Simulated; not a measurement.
**What do other settings change for twisted Ti2CO2 MXene bilayer, 21.79° (70 atoms)?**

The cell holds 70 atoms: 14 C, 28 Ti and 28 O. Cell: a = 8.017 Å, b = 8.017 Å, c = 23.860 Å, α = 90.0°, β = 90.0°, γ = 120.0°. It derives from Ti2CO2 (Ti2CO2 MXene). Ti2CO2 MXene (a = 3.03 Å) under Ti2CO2 MXene (a = 3.03 Å), bilayer, commensurate cell of 7 unit cells a layer, twist 21.79 deg; facing planes 2.98 Å apart; 12 Å of vacuum; layers as built, displaced by a Gaussian of 0.01 Å. Regions: layer 1, 35 atoms (7 C, 14 Ti and 14 O); layer 2, 35 atoms (7 C, 14 Ti and 14 O). Vacuum lies along c.

Geometry: as built.

Reference run: Kohn-Sham DFT, PBE+D4, PAW (set soft_2), plane waves, cutoff 420 eV, k-mesh 3×3×1, gaussian smearing of 0.05 eV.

| Item | Value |
| --- | --- |
| r.m.s. force component | 0.1905 eV/Å |
| gap (highest filled to lowest empty level) | 0.3 eV |
| SCF cycles | 13 |
| time | 37 s on 8 threads of AMD EPYC 9R45, shared host |

Variants, in no order:
A. functional PBEsol+D4
B. Γ point alone
C. k-mesh 4×4×1
D. support functions high

**Question.** Rank the variants by how far their forces lie from the reference's, least first.

D, C, A, B.

```
                  variant  Δ force, r.m.s. (meV/Å)  share of r.m.s. force (%)
D. support functions high                    0.843                      0.442
          C. k-mesh 4×4×1                     4.61                       2.42
  A. functional PBEsol+D4                     98.5                       51.7
         B. Γ point alone                      160                       83.9
```

The main run has no spin polarisation, so moments on Ti can't form in it, and no Hubbard term.

[Logs are printed without paths, hosts, clocks, repeated set-up lines and the standing remarks that a program may print on its own settings, such as how far it seeks lower states.]

[Hosts, paths, dates, database ids (printed as entryN), source tags and the programs' standing remarks are cut or masked in the printed files.]
